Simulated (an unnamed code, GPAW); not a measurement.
# A 8-layer slab of Mo(100): converging a work function, part 2 of 3

How do cutoff, mesh, smearing and the dipole layer change the work function of a 8-layer slab of Mo(100)?

GPAW 26.7.0 and the unnamed code; unnamed-code plane waves; slab in vacuum with a dipole correction, relaxation (the session's first sound run).

So far, upper work function (eV): step 2 (relaxation) 3.85.

## 3. The slab's potential

With the geometry fixed, the planar mean of the potential gives the vacuum level on each side.

This step: GPAW, PAW setups; slab in vacuum (GPAW 26.7.0).

The input, run.py:

```python
import json
import numpy as np
from ase import Atoms
from gpaw import GPAW, PW

slab = Atoms(
    ['Mo', 'Mo', 'Mo', 'Mo', 'Mo', 'Mo', 'Mo', 'Mo'],
    positions=[
        [1.57500, 1.57500, 7.00000],
        [0.00000, 0.00000, 8.57500],
        [1.57500, 1.57500, 10.15000],
        [0.00000, 0.00000, 11.72500],
        [1.57500, 1.57500, 13.33398],
        [-0.00000, 0.00000, 14.87780],
        [1.57500, 1.57500, 16.52682],
        [-0.00000, 0.00000, 17.90906]],
    cell=[[3.15, 0.0, 0.0], [0.0, 3.15, 0.0], [0.0, 0.0, 25.025]],
    pbc=[True, True, False])

slab.calc = GPAW(mode=PW(400), xc='PBE', kpts={'size': (10, 10, 1), 'gamma': True},
                 occupations={'name': 'fermi-dirac', 'width': 0.1}, nbands='140%',
                 convergence={'density': 1e-05}, maxiter=200,
                 poissonsolver={'dipolelayer': 'xy'},
                 symmetry={'tolerance': 1e-3}, txt='slab.txt')
result = {}
energy = slab.get_potential_energy()
fermi = slab.calc.get_fermi_level()
v = slab.calc.get_electrostatic_potential().mean((0, 1)) - fermi
n = slab.calc.get_pseudo_density().mean((0, 1))
L = slab.cell[2, 2]
z = np.arange(len(v)) * L / len(v)
low, high = slab.positions[:, 2].min(), slab.positions[:, 2].max()
below, above = np.interp([low - 4.8, high + 4.8], z, v)
slopes = [np.interp(x, z, np.gradient(v, z)) for x in (low - 4.8, high + 4.8)]
eps = np.array([[slab.calc.get_eigenvalues(k, s) for k in range(len(slab.calc.get_ibz_k_points()))]
                for s in range(slab.calc.get_number_of_spins())]) - fermi
top, bottom = eps[eps < 0].max(), eps[eps > 0].min()
dipole = slab.get_dipole_moment()[2]
print(f'energy {energy:.4f} eV, Fermi level {fermi:.4f} eV, dipole {dipole:.5f} e A')
print(f'potential 4.8 A off the faces, from the Fermi level: lower {below:.4f} eV, upper {above:.4f} eV')
print(f'slope of the potential there: lower {slopes[0]:.5f}, upper {slopes[1]:.5f} eV/A')
print(f'nearest levels on the mesh: {top:.4f} and {bottom:.4f} eV')
print('magnetic moment', round(slab.get_magnetic_moment(), 3))
result.update(energy=energy, fermi=fermi, dipole=dipole, below=below, above=above, slopes=slopes, edges=[top, bottom],
              z=z.tolist(), v=v.tolist(), n=n.tolist(), positions=slab.positions.tolist(),
              forces=slab.get_forces(apply_constraint=False).tolist(), moments=slab.get_magnetic_moments().tolist())
json.dump(result, open('result.json', 'w'))
```

The run is started by

```sh
$ OMP_NUM_THREADS=1 OPENBLAS_NUM_THREADS=1 python run.py
```

The program printed:

```text
energy -85.7549 eV, Fermi level 4.9034 eV, dipole 0.00289 e A
potential 4.8 A off the faces, from the Fermi level: lower 3.9016 eV, upper 3.8488 eV
slope of the potential there: lower -0.00258, upper 0.00240 eV/A
nearest levels on the mesh: -0.0077 and 0.0048 eV
magnetic moment 0.0
```

Numbers from this step:

```yaml
dipole_along_the_normal: 0.002894 e·Å
levels_nearest_the_fermi_level_on_the_mesh: -0.007702, 0.004783 eV from the Fermi level
upper_work_function: 3.849 eV
lower_work_function: 3.902 eV
```

The electrostatic potential energy of an electron (without an applied field's), less the Fermi level, planar mean oscillates, so the rows of the table below give means over windows of 1.56 Å about each position, cut where the curve ends. Its maxima inside the range that stand out by 2 % of the span (Å: eV): 7.8: -7.37, 9.4: -7.90, 10.9: -7.76, 12.5: -7.27, 14.1: -8.25, 15.7: -6.83, 17.2: -10.8. Its minima: 7.0: -19.0, 8.6: -19.6, 10.1: -19.7, 11.7: -19.5, 13.3: -19.6, 14.9: -19.6, 16.6: -19.8, 17.9: -19.3.

The electrostatic potential energy of an electron (without an applied field's), less the Fermi level, planar mean by z; means over each step:

z (Å), electrostatic potential energy of an electron (without an applied field's), less the Fermi level, planar mean (eV) and a bar from the least value:
```
     0.78        3.9 ##############################
     2.34        3.9 ##############################
     3.90        3.8 ##############################
     5.46        1.9 ###########################
     7.02      -12.3 ##
     8.58      -13.4 
    10.14      -13.5 
    11.70      -13.4 
    13.26      -13.4 
    14.82      -13.4 
    16.38      -13.6 
    17.94      -12.9 #
    19.50        2.1 ###########################
    21.06        3.8 ##############################
    22.62        3.8 ##############################
    24.18        3.9 ##############################
```

The pseudo valence density, planar mean oscillates, so the rows of the table below give means over windows of 0.5 Å about each position, cut where the curve ends. Its maxima inside the range that stand out by 2 % of the span (Å: e/Å³): 7.09: 1.39, 8.55: 1.45, 10.22: 1.43, 11.68: 1.45, 13.35: 1.46, 14.81: 1.43, 16.47: 1.46, 17.93: 1.46. Its minima: 7.72: 0.500, 9.38: 0.482, 10.84: 0.500, 12.51: 0.462, 14.18: 0.514, 15.64: 0.441, 17.31: 0.646.

Pseudo valence density, planar mean against z; means over each step:

```
z (Å)  pseudo valence density, planar mean (e/Å³)
  2.5                                      6.1e-5
  3.0                                      1.8e-4
  3.5                                      5.1e-4
  4.0                                     0.00155
  4.5                                     0.00441
  5.0                                      0.0129
  5.5                                      0.0393
  6.0                                       0.138
  6.5                                       0.612
  7.0                                        1.25
  7.5                                       0.729
  8.0                                       0.666
  8.5                                        1.26
  9.0                                       0.816
  9.5                                       0.595
 10.0                                        1.20
 10.5                                       0.936
 11.0                                       0.558
 11.5                                        1.12
 12.0                                        1.04
 12.5                                       0.532
 13.0                                       0.962
 13.5                                        1.19
 14.0                                       0.599
 14.5                                       0.904
 15.0                                        1.23
 15.5                                       0.576
 16.0                                       0.672
 16.5                                        1.30
 17.0                                       0.852
 17.5                                       0.904
 18.0                                        1.23
 18.5                                       0.486
 19.0                                       0.110
 19.5                                      0.0311
 20.0                                      0.0104
 20.5                                     0.00341
 21.0                                     0.00120
 21.5                                      4.0e-4
 22.0                                      1.4e-4
```

Force by atom:

```
atom  x (eV/Å)  y (eV/Å)  z (eV/Å)  size
 Mo1      0.00      0.00      1.43  1.43
 Mo2      0.00      0.00     -1.48  1.48
 Mo3      0.00      0.00      0.20  0.20
 Mo4      0.00      0.00     -0.13  0.13
 Mo5      0.00      0.00     -0.02  0.02
 Mo6      0.00      0.00      0.01  0.01
 Mo7      0.00      0.00     -0.03  0.03
 Mo8      0.00      0.00      0.02  0.02
```

The potential is flat to 0.003 eV/Å where it is read, so the vacuum is wide enough. The geometry is the other program's minimum; here the largest force on a free atom is 0.031 eV/Å.

## 4. Cutoff 200

The cutoff limits how sharply the smooth valence waves can vary, which tells mostly near the atoms.

Changes to run.py since step 3:

```diff
@@ -19,3 +19,3 @@
 
-slab.calc = GPAW(mode=PW(400), xc='PBE', kpts={'size': (10, 10, 1), 'gamma': True},
+slab.calc = GPAW(mode=PW(200), xc='PBE', kpts={'size': (10, 10, 1), 'gamma': True},
                  occupations={'name': 'fermi-dirac', 'width': 0.1}, nbands='140%',
```

The program printed:

```text
energy -78.2951 eV, Fermi level 4.9421 eV, dipole 0.00333 e A
potential 4.8 A off the faces, from the Fermi level: lower 3.9183 eV, upper 3.8686 eV
slope of the potential there: lower -0.00297, upper 0.00422 eV/A
nearest levels on the mesh: -0.0054 and 0.0065 eV
magnetic moment 0.0
```

The run finished. A setting was moved off its sound value on purpose, so it serves as a test and not as the result.

The fault put into the input: a cutoff under that of the base run: the energy of the cell lies 7.5 eV from the base value (ecut = 200).

Side by side:

```
                     quantity   this run  sound run  difference
dipole along the normal (e·Å)  0.0033279  0.0028936      4.3e-4
     upper work function (eV)     3.8686     3.8488      0.0197
     lower work function (eV)     3.9183     3.9016      0.0167
```

## 5. Cutoff 300

The cutoff limits how sharply the smooth valence waves can vary, which tells mostly near the atoms.

Changes to run.py since step 4:

```diff
@@ -19,3 +19,3 @@
 
-slab.calc = GPAW(mode=PW(200), xc='PBE', kpts={'size': (10, 10, 1), 'gamma': True},
+slab.calc = GPAW(mode=PW(300), xc='PBE', kpts={'size': (10, 10, 1), 'gamma': True},
                  occupations={'name': 'fermi-dirac', 'width': 0.1}, nbands='140%',
```

The program printed:

```text
energy -84.1785 eV, Fermi level 4.9127 eV, dipole 0.00297 e A
potential 4.8 A off the faces, from the Fermi level: lower 3.9095 eV, upper 3.8553 eV
slope of the potential there: lower -0.00298, upper 0.00288 eV/A
nearest levels on the mesh: -0.0071 and 0.0052 eV
magnetic moment 0.0
```

The run finished. A setting was moved off its sound value on purpose, so it serves as a test and not as the result.

The fault put into the input: a cutoff under that of the base run: the energy of the cell lies 1.6 eV from the base value (ecut = 300).

Side by side:

```
                quantity  this run  sound run  difference
upper work function (eV)    3.8553     3.8488     0.00649
lower work function (eV)    3.9095     3.9016     0.00794
```

## 6. Cutoff 700: ecut = 700

The cutoff limits how sharply the smooth valence waves can vary, which tells mostly near the atoms.

Changes to run.py since step 5:

```diff
@@ -19,3 +19,3 @@
 
-slab.calc = GPAW(mode=PW(300), xc='PBE', kpts={'size': (10, 10, 1), 'gamma': True},
+slab.calc = GPAW(mode=PW(700), xc='PBE', kpts={'size': (10, 10, 1), 'gamma': True},
                  occupations={'name': 'fermi-dirac', 'width': 0.1}, nbands='140%',
```

The program printed:

```text
energy -85.9632 eV, Fermi level 4.9021 eV, dipole 0.00294 e A
potential 4.8 A off the faces, from the Fermi level: lower 3.9011 eV, upper 3.8479 eV
slope of the potential there: lower -0.00249, upper 0.00238 eV/A
nearest levels on the mesh: -0.0084 and 0.0042 eV
magnetic moment 0.0
```

Numbers from this step:

```yaml
dipole_along_the_normal: 0.002938 e·Å
levels_nearest_the_fermi_level_on_the_mesh: -0.008366, 0.004234 eV from the Fermi level
upper_work_function: 3.848 eV
lower_work_function: 3.901 eV
```

The electrostatic potential energy of an electron (without an applied field's), less the Fermi level, planar mean oscillates, so the rows of the table below give means over windows of 1.56 Å about each position, cut where the curve ends. Its maxima inside the range that stand out by 2 % of the span (Å: eV): 7.8: -7.36, 9.3: -8.00, 10.9: -7.76, 12.5: -7.26, 14.1: -8.25, 15.7: -6.77, 17.2: -10.8. Its minima: 7.0: -19.0, 8.6: -19.6, 10.2: -19.7, 11.7: -19.6, 13.4: -19.6, 14.9: -19.6, 16.5: -19.8, 17.9: -19.4.

Table of electrostatic potential energy of an electron (without an applied field's), less the Fermi level, planar mean by z; means over each step:

```
z (Å)  electrostatic potential energy of an electron (without an applied field's), less the Fermi level, planar mean (eV)
 0.78                                                                                                                3.90
 2.34                                                                                                                3.90
 3.90                                                                                                                3.83
 5.46                                                                                                                1.93
 7.02                                                                                                               -12.3
 8.58                                                                                                               -13.4
10.14                                                                                                               -13.5
11.70                                                                                                               -13.4
13.26                                                                                                               -13.4
14.82                                                                                                               -13.5
16.38                                                                                                               -13.6
17.94                                                                                                               -12.9
19.50                                                                                                                2.14
21.06                                                                                                                3.79
22.62                                                                                                                3.85
24.18                                                                                                                3.85
```

The pseudo valence density, planar mean oscillates, so the rows of the table below give means over windows of 1.56 Å about each position, cut where the curve ends. Its maxima inside the range that stand out by 2 % of the span (Å: e/Å³): 7.0: 1.43, 8.6: 1.45, 10.2: 1.46, 11.7: 1.46, 13.3: 1.45, 14.9: 1.46, 16.6: 1.46, 17.8: 1.43. Its minima: 7.8: 0.495, 9.4: 0.482, 10.9: 0.484, 12.5: 0.461, 14.1: 0.506, 15.6: 0.441, 17.2: 0.630.

The pseudo valence density, planar mean by z; means over each step:

```
z (Å)  pseudo valence density, planar mean (e/Å³)
 2.34                                      6.2e-5
 3.90                                     0.00176
 5.46                                      0.0591
 7.02                                       0.848
 8.58                                       0.899
10.14                                       0.900
11.70                                       0.895
13.26                                       0.898
14.82                                       0.896
16.38                                       0.910
17.94                                       0.875
19.50                                      0.0523
21.06                                     0.00151
22.62                                      5.3e-5
```

Force by atom:

```
atom  x (eV/Å)  y (eV/Å)  z (eV/Å)  size
 Mo1      0.00      0.00      1.43  1.43
 Mo2      0.00      0.00     -1.48  1.48
 Mo3      0.00      0.00      0.20  0.20
 Mo4      0.00      0.00     -0.13  0.13
 Mo5      0.00      0.00     -0.01  0.01
 Mo6      0.00      0.00      0.01  0.01
 Mo7      0.00      0.00     -0.03  0.03
 Mo8      0.00      0.00      0.00  0.00
```

The upper face's work function is 3.848 eV, against 3.849 eV in the first plane-wave PBE run at this geometry.

## 7. K mesh 3×3

The mesh in the plane samples the bands: a metal's Fermi level needs it dense, and band edges must lie on it.

Changes to run.py since step 6:

```diff
@@ -19,3 +19,3 @@
 
-slab.calc = GPAW(mode=PW(700), xc='PBE', kpts={'size': (10, 10, 1), 'gamma': True},
+slab.calc = GPAW(mode=PW(400), xc='PBE', kpts={'size': (3, 3, 1), 'gamma': True},
                  occupations={'name': 'fermi-dirac', 'width': 0.1}, nbands='140%',
```

The program printed:

```text
energy -84.8960 eV, Fermi level 4.7380 eV, dipole 0.00672 e A
potential 4.8 A off the faces, from the Fermi level: lower 4.2719 eV, upper 4.1492 eV
slope of the potential there: lower -0.00351, upper 0.00327 eV/A
nearest levels on the mesh: -0.0225 and 0.0575 eV
magnetic moment 0.0
```

The run finished with changed settings (kpts = [3, 3]); it serves as a test.

Side by side:

```
                     quantity   this run  sound run  difference
dipole along the normal (e·Å)  0.0067244  0.0028936     0.00383
     upper work function (eV)     4.1492     3.8488       0.300
     lower work function (eV)     4.2719     3.9016       0.370
```

The two runs differ clearly in the lower work function: 4.27 eV against 3.90 eV.

## 8. K mesh 6×6

The mesh in the plane samples the bands: a metal's Fermi level needs it dense, and band edges must lie on it.

Changes to run.py since step 7:

```diff
@@ -19,3 +19,3 @@
 
-slab.calc = GPAW(mode=PW(400), xc='PBE', kpts={'size': (3, 3, 1), 'gamma': True},
+slab.calc = GPAW(mode=PW(400), xc='PBE', kpts={'size': (6, 6, 1), 'gamma': True},
                  occupations={'name': 'fermi-dirac', 'width': 0.1}, nbands='140%',
```

The program printed:

```text
energy -85.7241 eV, Fermi level 4.9080 eV, dipole 0.00403 e A
potential 4.8 A off the faces, from the Fermi level: lower 3.9424 eV, upper 3.8689 eV
slope of the potential there: lower -0.00263, upper 0.00248 eV/A
nearest levels on the mesh: -0.0085 and 0.0356 eV
magnetic moment 0.0
```

The run finished with changed settings (kpts = [6, 6]); it serves as a test.

Side by side:

```
                     quantity   this run  sound run  difference
dipole along the normal (e·Å)  0.0040292  0.0028936     0.00114
     upper work function (eV)     3.8689     3.8488      0.0201
     lower work function (eV)     3.9424     3.9016      0.0409
```

One result that differs is the lower work function, 3.94 eV against 3.90 eV.

[end of part 2 of 3]

[Logs are printed without paths, hosts, clocks, repeated set-up lines and the standing remarks that a program may print on its own settings, such as how far it seeks lower states.]

[Hosts, paths, dates, database ids (printed as entryN), source tags and the programs' standing remarks are cut or masked in the printed files.]
